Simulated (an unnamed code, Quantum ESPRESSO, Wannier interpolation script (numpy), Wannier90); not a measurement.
## free-standing triangular Re monolayer, spacing 2.74 A: anisotropy of the anomalous Hall effect

Aim: see how the Hall vector of free-standing triangular Re monolayer, spacing 2.74 A follows the direction of the moments.

Method: PBE, plane waves, spinors with spin–orbit coupling; Wannier interpolation on the unnamed code's states.

## Step 1: The starting structure

The cell holds 1 atom: 1 Re. Its edges and angles: a = 2.740 Å, b = 2.740 Å, c = 14.000 Å, α = 90.0°, β = 90.0°, γ = 120.0°. model lattice. Vacuum lies along c.

 

## Step 2: Self-consistent run, the unnamed code

Anomalous and spin Hall currents need spin–orbit coupling here, so the states are spinors from the start. The run fixes the density and the energy scale for the windows of the Wannier step. With the coupling on, the direction of the moments lowers the symmetry and decides which components may be finite. A path through the zone is solved too, as a test for the model.

Starting order: parallel moments, majority spin along (0.00, 0.00, 1.00).

Input file input.yaml:

```yaml
crystal:
  lattice:
    - [2.74, 0.0, 0.0]
    - [-1.37, 2.37291, 0.0]
    - [0.0, 0.0, 14.0]
  atoms:
    - { symbol: Re, position: [0.0, 0.0, 0.5], spin: 1.0, spin_axis: [0.0, 0.0, 1.0] }
kpoints:
  mp_grid: { grid: [9, 9, 1] }
  band_path:
    path:
      - [0.0, 0.0, 0.0]
      - [0.4999999689, 4.15e-08, 0.0]
      - [0.3333333126, 0.3333333955, 0.0]
      - [0.0, 0.0, 0.0]
    npoints: 15
scf:
  occupations: { method: fermi_dirac, width: 0.05 }
  n_extra_bands: 13
  max_iter: 120
hamiltonian:
  xc: pbe
  pseudopotentials: { kind: nc_fr }
magnetization:
  noncollinear: true
  spin_orbit: true
basis:
  ecutwfc: 780.0
output:
  write_bands: true
  eigenvalues: true
checkpoint:
  write: ck
```

Run with:

```
> dft run input.yaml --threads 2 --pin off --max-ram 6144MiB --backend cpu --events-out ev --progress --plain --runs-dir out
```

Numbers of over 12 decimals in the logs are rounded to 6 here.

Log:

```text
Warning: basis.ecutwfc = 780 eV is below the records' recommended 979.609905 eV, and the density's cutoff is lower with it unless basis.ecutrho_ratio is high enough to keep the records' density cutoff: compare with a run at a higher cutoff
scf.n_extra_bands = 13 over 15 filled bands (N_el = 15.0): the run solves 28 bands
Engine: dft, aarch64-unknown-linux-gnu
Pseudopotentials: kind: nc_fr
[...]
k-point 0: bands = [... 11 lower, -2.2069, -1.9426, -1.8502, -1.1494, -1.0516, -0.0247, 0.2052, 1.3455, ... 9 higher]
  k-point 1: bands = [... 11 lower, -2.0794, -2.0459, -1.9584, -0.9413, -0.8567, -0.7360, -0.5531, 1.4251, ... 9 higher]
  k-point 2: bands = [... 11 lower, -2.4030, -2.1234, -2.0244, -1.5837, -1.3112, 0.2230, 0.3092, 1.1812, ... 9 higher]
  k-point 11: bands = [... 11 lower, -2.2680, -2.2639, -2.1917, -1.7809, -1.7063, -0.2352, 0.3612, 6.6693, ... 9 higher]
[key lines of the parts left out:]
SCF converged after 18 iterations
Magnetization: |M| = 0.3726 μB,  M = (-0.0000, +0.0000, +0.3726) μB
Free energy (F): -2363.437002 eV
Fermi energy:    -0.744208 eV
```

Wall time 28 s (2 threads of Arm Neoverse V2, shared host); peak memory 0.58 GiB.

This step gave:

| Property | Result |
| --- | --- |
| Fermi energy | -0.7442 eV |
| magnetization | 0.3726 μB |

The largest moment ends at 0.22 μB, far under the largest typed one.

The cutoff lies under the one recommended for these potentials, to save time; total energies need not be converged at it.

## Step 3: Overlaps and projections

The dense sums are done on a tight-binding model made from this coarse mesh. The frozen window covers the Fermi energy, where the model has to be best; the outer window reaches high to give the trial orbitals states to project on.

Trial orbitals: Re 6s, Re 6p and Re 5d (18 spinor functions). The windows are counted from the Fermi energy of the run before: outer to 38.0 eV above it, frozen to 3.0 eV.

input.yaml, the sections that differ from step 2:

```yaml
kpoints:
  mp_grid: { grid: [9, 9, 1] }
checkpoint:
  read: ck
  post_process_only: true
output:
  wannier:
    kmesh: [6, 6, 1]
    projections:
      - { species: Re, l: s, shell: 6 }
      - { species: Re, l: p, shell: 6 }
      - { species: Re, l: d, shell: 5 }
    seedname: w
    disentanglement:
      window: [-7.67, 37.26]
      frozen_window: [-7.67, 2.26]
      conv_tol: 1.0e-07
      mix: 0.5
    minimise: true
    conv_tol: 1.0e-05
    max_iter: 1500
    write_tb: true
    ahc: { kmesh: [18, 18, 1], sigma_tolerance_s_per_cm: 10.0 }
# crystal, scf, hamiltonian, magnetization, basis: as in step 2
```

Log:

```text
[...]
Re: the file doesn't list 6p, so it is added from the neutral free atom
[...]
Crystal: 1 atoms, lattice volume = 91.025 Å³
Basis set: ecut = 780 eV, 4503 PW (Γ)
Bands: 28, of which v1, the nominal top of the filled ones, is band 15 counted from 1 (14 counted from 0)
Symmetry: 12 space group operations + 12 with time reversal
[...]
k-points: 12 of 81 (time reversal used)
[...]
WARN: <dir> 34 periodic images of 32 elements of H(R) lie 4.88e-4 to 1.95e-3 Å beyond their element's nearest image, near the 9.77e-4 Å window within which an element is shared among its images; whether they share it moves the interpolated H(k) by 1.2e-2 eV (Frobenius norm, root mean square over the Brillouin zone); at the model's own mesh points H(k) does not change
[key lines of the parts left out:]
Magnetization: |M| = 0.3726 μB,  M = (+0.0000, -0.0000, +0.3726) μB
Free energy (F): -2363.437002 eV
Fermi energy:    -0.744208 eV
```

Run time: 98 s. Hardware: 2 threads; peak memory 0.96 GiB.

Numbers from this step:

| Property | Result |
| --- | --- |
| gauge-invariant spread | 17.26 Å² |
| total spread | 21.48 Å² |
| line searches of the spread | 53 |
| subspace iterations | 369 |
| mean miss of frozen states between mesh points | 0.01124 eV |

The run warns that some states missed the solver's threshold; the test on the path below shows whether that reached the model.

## Step 4: Interpolation on dense meshes

The Berry curvature peaks sharply where spin–orbit coupling splits states near the Fermi energy, so the sum is repeated on finer meshes, and a temperature smooths the occupation step.

A script picks the subspace from the projections, lowers the spread by a short descent, and takes spin and orbital operators from the orthonormalised projections. Pairs of states closer than 0.02 eV are damped in the spin and orbital sums (the key broadening serves the optics alone). Meshes are rounded to multiples of the Wannier mesh, and the results are averaged over the point group, which imposes its zeros and equalities. The tops of the windows are set anew from the energies on the Wannier mesh. The key l_leaves_out drops the listed p shells from the orbital operator. The cell holds 14.0 Å along the normal, vacuum included. Logs give S/cm of that cell; tables and results give the sheet's conductance, and components with a current or field along the normal have no meaning. The axis is that of the majority spin, which the programs print as a positive magnetization.

Input file berry.in:

```
seed = w
model = projections
fermi_energy = -0.74421
temperature = 200
threads = 2
electrons = 7
moments = 0.000 -0.000 0.220
meshes = 66 66 1  150 150 1  222 222 1
reduce_mesh = true
outer_window = -7.67 37.01
frozen_window = -7.67 2.26
subspace_iterations = 15
spread_steps = 150
start = atomic
l_leaves_out = 2  # p shells of the metals
broadening = 0.05
plane = -0.5 -0.5 -0.0  1 0 0  0 1 0
plane_points = 61
node_window = 0.2
node_mesh = 14
tight_binding_limit = true
bands_file = bands.tsv
path = 0 0 0  0.49999997 4.15e-08 0  0.33333331 0.3333334 0  0 0 0
check_window = 1.5
```

Run with:

```
> python berry.py berry.in
```

Log:

```text
Wannier interpolation of Berry-phase quantities

 bands 120, functions 18, k-points 36 (6 6 1), neighbours 8
 states in the outer window: 92 to 111; frozen: 10 to 14
 subspace: Omega_I = 17.3176 A^2 after 15 iterations; least singular value of the projections 5.62e-02; spread descent 150 steps; share on the trial orbitals 0.9380
 total spread 21.7861 A^2
   n      centre (A)                     spread (A^2)
   1   -0.0147    0.0111    6.9990     1.0779
   2   -0.0138   -0.0269    6.9991     1.0986
   3    0.4484   -0.2783    6.3642     1.2735
   4    0.2630    0.4672    6.3624     1.2777
   5   -0.4917   -0.1206    7.6746     1.2590
   6   -0.5371    0.0196    7.5444     1.2868
[...]
sums are averaged over 24 operations of the point group (12 with time reversal)
 Fermi level of the model for 7 electrons at 200 K: -0.6883 eV (+56 meV from the typed one)

 bands on the path within 1.5 eV of the Fermi level: miss against the run's own, r.m.s. 15.7 meV, largest 84 meV (489 levels)
 model ready after 5 s

 anomalous Hall conductivity at the Fermi level (S/cm)
   mesh            T = 0: yz          zx          xy    |  T: yz          zx          xy       seconds   points summed
   66   66    1          0.0         0.0       -35.1  |         0.0         0.0       -78.7       1.1      4356
  150  150    1          0.0         0.0       -49.8  |         0.0         0.0       -94.4       0.6      2340
  222  222    1          0.0         0.0       -41.7  |         0.0         0.0      -101.3       1.2      4788
 mesh 66 66 1: spin Hall z:xy x:yz y:zx     205.1      17.5      76.2; orbital    1280.5    -319.7     433.5; Nernst   0.000   0.000  -2.732
 mesh 150 150 1: spin Hall z:xy x:yz y:zx     202.0      17.1      79.4; orbital    1273.9    -320.0     435.6; Nernst   0.000   0.000  -2.902
 mesh 222 222 1: spin Hall z:xy x:yz y:zx     202.3      17.2      79.6; orbital    1273.5    -319.9     433.5; Nernst   0.000   0.000  -3.033
 without the off-diagonal position elements, mesh 150 150 1, at T:         0.0         0.0      -111.7
 largest part removed by the averaging on the shifted mesh 66 66 1 (noise of model and mesh): ahc 0, shc 32, ohc 101

 at the Fermi level, T = 200 K: states below 7.000, density of states 2.550 /eV a cell
 anomalous Nernst conductivity yz zx xy (A/(m K)):     0.000     0.000    -3.033
 plasma energies xx yy zz (eV):    4.936    4.936    0.000
 spin moment of the model (muB):    0.000    0.000    0.389
 orbital moment about the atoms (muB):   0.0000   0.0000  -0.0210
 spin Hall conductivity ((hbar/e) S/cm); rows current, columns field
   x         0.0        0.0        0.0
             0.0        0.0       17.2
             0.0      -79.6        0.0
   y         0.0        0.0      -17.2
             0.0        0.0        0.0
            79.6        0.0        0.0
   z         0.0      202.3        0.0
          -202.3        0.0        0.0
             0.0        0.0        0.0
 orbital (atom-centred) Hall conductivity ((hbar/e) S/cm); rows current, columns field
   x         0.0        0.0        0.0
             0.0        0.0     -319.9
             0.0     -433.5        0.0
   y         0.0        0.0      319.9
             0.0        0.0        0.0
           433.5        0.0        0.0
   z         0.0     1273.5        0.0
         -1273.5        0.0        0.0
             0.0        0.0        0.0
[...]
curvature map on 61 x 61 points: largest |Omega| x y z (A^2)        0.1        0.2      108.4

 touching points of neighbouring bands within 0.2 eV: 0 found (0 s; the search isn't exhaustive)
    k (fractional)              lower band  E-EF (eV)  Chern number

 done after 9 s
```

Run time: 9 s. Hardware: 2 threads; peak memory 0.35 GiB; 12 s of CPU time.

Counting electrons on the dense mesh moves the Fermi energy by +56 meV from the typed one; the mesh and smearing of the self-consistent run and the miss of the model all enter. All sums of the script use the moved value.

The model follows the run's bands within 1.5 eV of the Fermi energy to 16 meV r.m.s. and 84 meV at worst, inside the 50 and 400 meV that were set as limits.

On the meshes from coarse to fine the Hall conductance at 200 K reads -0.284, -0.341 and -0.366 e²/h. The last step changes it by about 7 %.

On the meshes from coarse to fine the spin Hall component z:xy at 200 K reads 0.741, 0.730 and 0.731 (hbar/e) e²/h. The last step changes it by under 1 %, so at the Fermi energy the sum has settled for this model.

T = 200 K, mesh [222, 222, 1]. Anomalous Hall conductivity, xy against shift of the Fermi energy, zero at the neutral filling:

shift of the Fermi energy (eV), anomalous Hall conductivity, xy (e²/h) and a bar from the least value:
```
    -1.50       1.36 ###################
    -1.40       0.86 ################
    -1.35      -0.01 ###########
    -1.25       0.43 #############
    -1.20       0.42 #############
    -1.10      -0.04 ##########
    -1.00      -0.17 ##########
    -0.95      -0.21 #########
    -0.85      -0.59 #######
    -0.75      -0.70 ######
    -0.70      -0.46 ########
    -0.60      -0.18 ##########
    -0.55      -0.20 #########
    -0.45      -0.32 #########
    -0.35      -0.61 #######
    -0.30      -0.70 ######
    -0.20      -0.26 #########
    -0.10      -1.48 #
    -0.05      -1.68 
     0.00      -0.37 ########
     0.05       0.46 ##############
     0.10       0.92 #################
     0.20       1.48 ####################
     0.30       2.15 ########################
     0.35       2.42 ##########################
     0.45       2.15 ########################
     0.55       1.25 ###################
     0.60       0.85 ################
     0.70       0.41 #############
     0.75       0.22 ############
     0.85      -0.25 #########
     0.95      -0.60 #######
     1.00      -0.42 ########
     1.10      -0.33 #########
     1.20      -0.47 ########
     1.25      -0.69 ######
     1.35      -1.18 ###
     1.40      -0.11 ##########
     1.50       3.01 ##############################
```

T = 200 K, mesh [222, 222, 1]. Spin Hall conductivity, z:xy against shift of the Fermi energy, zero at the neutral filling:

shift of the Fermi energy (eV), spin Hall conductivity, z:xy ((hbar/e) e²/h) and a bar from the least value:
```
    -1.50      -0.75 ########
    -1.35      -1.41 
    -1.20      -1.37 #
    -1.05      -1.28 ##
    -0.95      -1.13 ###
    -0.80      -1.02 #####
    -0.65      -0.99 #####
    -0.50      -0.82 #######
    -0.35      -0.41 ############
    -0.20       0.33 #####################
    -0.05       0.78 ##########################
     0.00       0.73 ##########################
     0.05       0.69 #########################
     0.20       0.84 ###########################
     0.35       1.10 ##############################
     0.50       0.73 ##########################
     0.65       0.28 ####################
     0.80      -0.19 ###############
     0.95      -0.84 #######
     1.05      -0.74 ########
     1.20      -0.71 ########
     1.35      -0.99 #####
     1.50      -0.81 #######
```

## Step 5: Self-consistent run, the unnamed code

The moments are set along another axis, and the chain is run anew.

Starting order: parallel moments, majority spin along (1.00, 0.00, 0.00).

input.yaml, the sections that differ from step 3:

```yaml
crystal:
  lattice:
    - [2.74, 0.0, 0.0]
    - [-1.37, 2.37291, 0.0]
    - [0.0, 0.0, 14.0]
  atoms:
    - { symbol: Re, position: [0.0, 0.0, 0.5], spin: 1.0, spin_axis: [1.0, 0.0, 0.0] }
kpoints:
  mp_grid: { grid: [9, 9, 1] }
  band_path:
    path:
      - [0.0, 0.0, 0.0]
      - [0.4999999689, 4.15e-08, 0.0]
      - [0.3333333126, 0.3333333955, 0.0]
      - [0.0, 0.0, 0.0]
    npoints: 15
output:
  write_bands: true
  eigenvalues: true
checkpoint:
  write: ck
# scf, hamiltonian, magnetization, basis: as in step 3
```

Run with:

```
> dft run input.yaml --threads 2 --pin off --max-ram 6144MiB --backend cpu --events-out ev --progress --plain --runs-dir out
```

Log:

```text
[...]
Crystal: 1 atoms, lattice volume = 91.025 Å³
Basis set: ecut = 780 eV, 4503 PW (Γ)
Bands: 28, of which v1, the nominal top of the filled ones, is band 15 counted from 1 (14 counted from 0)
Symmetry: 4 space group operations + 4 with time reversal
[...]
k-points: 25 of 81
Projection manifold: j_resolved (fully-relativistic pseudo-atomic orbitals)
[...]
k-point 0: bands = [... 11 lower, -2.2037, -1.9005, -1.9002, -1.0957, -1.0933, -0.0369, 0.2154, 1.4125, ... 9 higher]
  k-point 1: bands = [... 11 lower, -2.0801, -2.0464, -1.9558, -0.9355, -0.8619, -0.7415, -0.5425, 1.4240, ... 9 higher]
  k-point 2: bands = [... 11 lower, -2.3865, -2.1830, -1.8859, -1.7098, -1.2626, 0.2048, 0.3320, 1.1637, ... 9 higher]
  k-point 24: bands = [... 11 lower, -2.9361, -2.7743, -2.7062, -0.9847, -0.4988, -0.1917, 0.0976, 4.0794, ... 9 higher]
[key lines of the parts left out:]
SCF converged after 17 iterations
Magnetization: |M| = 0.4246 μB,  M = (+0.4246, -0.0000, +0.0000) μB
Free energy (F): -2363.437459 eV
Fermi energy:    -0.744347 eV
```

It took 39 s on 2 threads; peak memory 0.65 GiB.

This step gave:

- Fermi energy: -0.7443 eV
- magnetization: 0.4246 μB

The run ends ferromagnetic, in the typed pattern.

(Continued in part 2 of 2.)

[Logs and program files are shortened in this print: banners, set-up blocks, solver, clock and traceback lines can be left out without a mark of their own.]

[Logs are printed without paths, hosts, clocks, repeated set-up lines and the standing remarks that a program may print on its own settings, such as how far it seeks lower states.]

[Hosts, paths, dates, database ids (printed as entryN), source tags and the programs' standing remarks are cut or masked in the printed files.]

[Where a cell is said to come from a database of computed structures, the database is the Materials Project.]

[Lattice constants of own cells that a recipe calls measured were typed without a cited source.]

[This study's Quantum ESPRESSO runs used version 7.5.]
